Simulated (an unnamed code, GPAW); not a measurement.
# Screening of a field by 2H-NbSSe under Y2NS2 MXene, AA, part 2 of 2

How does 2H-NbSSe under Y2NS2 MXene, AA screen a perpendicular field?

GPAW 26.7.0 and the unnamed code; unnamed-code plane waves; layer without images along its normal, relaxation of atoms and in-plane cell, with D3(BJ) dispersion (the session's first sound run).

So far. Step 5 (Field on): The dipole is now -0.171 e Å, against -0.093 in the run without a field. Step 8 (In a field): The dipole is now -0.0151 e Å, against -0.093 in the run without a field.

### 9. In a field (continued)

The electrostatic potential energy of an electron (without an applied field's), less the Fermi level, planar mean oscillates, so the rows of the table below give means over windows of 1.72 Å about each position, cut where the curve ends. Its maxima inside the range that stand out by 2 % of the span (Å: eV): 1.5: 6.44, 7.7: -3.76, 9.4: -7.82, 11.1: 1.78, 12.8: -3.27, 14.6: -7.67, 15.5: -1.80, 17.5: -5.95. Its minima: 7.0: -15.2, 8.6: -16.7, 9.9: -14.9, 12.1: -13.7, 13.8: -17.6, 14.9: -9.70, 16.6: -17.5, 18.0: -13.8.

Table of electrostatic potential energy of an electron (without an applied field's), less the Fermi level, planar mean by z; means over each step:

```csv
z (Å),"electrostatic potential energy of an electron (without an applied field's), less the Fermi level, planar mean (eV)"
0.86,6.39
2.58,6.44
4.30,6.40
6.02,1.16
7.74,-9.63
9.46,-11.8
11.18,-2.64
12.90,-8.62
14.62,-9.79
16.34,-10.2
18.06,-6.98
19.78,4.92
21.50,5.43
23.22,5.43
24.94,5.49
```

The dipole is now 0.0630 e Å, against -0.093 in the run without a field.

### 10. Field on

run.py

```python
import json
import numpy as np
from ase import Atoms
from gpaw import GPAW, PW
from gpaw.external import ConstantElectricField

slab = Atoms(
    ['Se', 'Nb', 'S', 'S', 'Y', 'N', 'Y', 'S'],
    positions=[
        [0.00000, 2.08569, 7.00000],
        [0.00000, -0.00000, 8.63638],
        [-0.00000, 2.08569, 9.96426],
        [-0.00000, 2.08569, 12.08141],
        [1.80626, 1.04285, 13.85375],
        [-0.00000, -0.00000, 14.94895],
        [-0.00000, 2.08569, 16.63232],
        [1.80626, 1.04285, 18.09443]],
    cell=[[3.61252, 0.0, 0.0], [-1.80626, 3.12854, 0.0], [0.0, 0.0, 25.0944]],
    pbc=[True, True, False])

slab.calc = GPAW(mode=PW(500), xc='PBE', kpts={'size': (9, 9, 1), 'gamma': True},
                 occupations={'name': 'fermi-dirac', 'width': 0.05}, nbands='160%',
                 convergence={'density': 1e-05}, maxiter=200,
                 poissonsolver={'dipolelayer': 'xy'},
                 external=ConstantElectricField(0.3, [0, 0, 1]),
                 symmetry={'tolerance': 1e-3}, txt='slab.txt')
result = {}
energy = slab.get_potential_energy()
fermi = slab.calc.get_fermi_level()
v = slab.calc.get_electrostatic_potential().mean((0, 1)) - fermi
n = slab.calc.get_pseudo_density().mean((0, 1))
L = slab.cell[2, 2]
z = np.arange(len(v)) * L / len(v)
low, high = slab.positions[:, 2].min(), slab.positions[:, 2].max()
below, above = np.interp([low - 4.8, high + 4.8], z, v)
slopes = [np.interp(x, z, np.gradient(v, z)) for x in (low - 4.8, high + 4.8)]
eps = np.array([[slab.calc.get_eigenvalues(k, s) for k in range(len(slab.calc.get_ibz_k_points()))]
                for s in range(slab.calc.get_number_of_spins())]) - fermi
top, bottom = eps[eps < 0].max(), eps[eps > 0].min()
dipole = slab.get_dipole_moment()[2]
print(f'energy {energy:.4f} eV, Fermi level {fermi:.4f} eV, dipole {dipole:.5f} e A')
print(f'potential 4.8 A off the faces, from the Fermi level: lower {below:.4f} eV, upper {above:.4f} eV')
print(f'slope of the potential there: lower {slopes[0]:.5f}, upper {slopes[1]:.5f} eV/A')
print(f'nearest levels on the mesh: {top:.4f} and {bottom:.4f} eV')
print('magnetic moment', round(slab.get_magnetic_moment(), 3))
result.update(energy=energy, fermi=fermi, dipole=dipole, below=below, above=above, slopes=slopes, edges=[top, bottom],
              z=z.tolist(), v=v.tolist(), n=n.tolist(), positions=slab.positions.tolist(),
              forces=slab.get_forces(apply_constraint=False).tolist(), moments=slab.get_magnetic_moments().tolist())
json.dump(result, open('result.json', 'w'))
```

The run is started by

```console
$ OMP_NUM_THREADS=1 OPENBLAS_NUM_THREADS=1 python run.py
```

The dipole is now 0.141 e Å, against -0.093 in the run without a field.

### 11. The series

The members are put on one axis.

This step: induced dipole against applied field (GPAW 26.7.0).

Table of dipole along the normal by field:

```csv
field (V/Å),dipole along the normal (e·Å)
-0.200,-0.249
-0.100,-0.171
-0.050,-0.132
0.000,-0.0929
0.050,-0.0542
0.100,-0.0151
0.200,0.0630
0.300,0.141
```

### 12. A changed run

One more run, with changed settings.

This step: GPAW, PAW setups; slab in vacuum (GPAW 26.7.0).

run.py, as its differences from that of step 10:

```diff
@@ -22,5 +22,5 @@
                  occupations={'name': 'fermi-dirac', 'width': 0.05}, nbands='160%',
-                 convergence={'density': 1e-05}, maxiter=200,
+                 convergence={'density': 1e-05}, maxiter=75,
                  poissonsolver={'dipolelayer': 'xy'},
-                 external=ConstantElectricField(0.3, [0, 0, 1]),
+                 external=ConstantElectricField(3.0, [0, 0, 1]),
                  symmetry={'tolerance': 1e-3}, txt='slab.txt')
```

The run finished. A setting was moved off its sound value on purpose, so it serves as a test and not as the result.

The fault put into the input: a field far too strong (field = 3.0).

Side by side:

```csv
quantity,this run,sound run,difference
dipole along the normal (e·Å),2.9447,-0.092932,3.04
```

The dipole along the normal changes sign: 2.94 e·Å against -0.0929 e·Å.

### 13. Summary of results

| Item | Value |
| --- | --- |
| work function, upper and lower face (Fermi level placed in the gap by the smearing) | 6.616 and 5.125 eV |
| ionisation energy from the upper face (highest filled level on the mesh) | 6.91 eV |
| electron affinity from the upper face (lowest empty Kohn-Sham level on the mesh) | 6.32 eV |
| dipole along the normal | -0.0929 e Å |
| induced dipole per field | 0.780 e Å per V/Å |
| out-of-plane polarisability per area, α/(ε0 A) | 12.5 Å |

**Reading.** The field induces 0.780 e Å per V/Å, a polarisable thickness α/(ε0 A) of 12.5 Å beside 11.1 Å between the outermost nuclei. A perfect conductor would give the distance between its two image planes; a dielectric of thickness t gives t(1 - 1/ε). The two faces differ by 1.5 eV, the step that the slab's dipole makes (e p/(ε0 A) gives 1.5 eV), so the dipole layer is needed. The levels nearest the Fermi level on the mesh lie 0.587 eV apart, so the slab is gapped there: the smearing puts the Fermi level inside the gap, and from either face the ionisation energy is the work function plus 0.29 eV. Both are Kohn-Sham levels on the mesh, and semilocal gaps are too small, so the affinity tends to come out too large and the ionisation energy too small. The induced dipole is linear in the field over this range. The starting lattice was a guess from atomic radii; the relaxation moved it by 6 %. The layers' spacing was relaxed with a D3(BJ) dispersion term, which the later single points do not need. The two layers were forced onto one 1×1 cell, so each is strained from its own lattice constant, in some pairs by much; the numbers describe this forced stack. The layer's cell and atoms come from the relaxation; spin-orbit coupling and temperature are left out.

[Logs are printed without paths, hosts, clocks, repeated set-up lines and the standing remarks that a program may print on its own settings, such as how far it seeks lower states.]

[Hosts, paths, dates, database ids (printed as entryN), source tags and the programs' standing remarks are cut or masked in the printed files.]
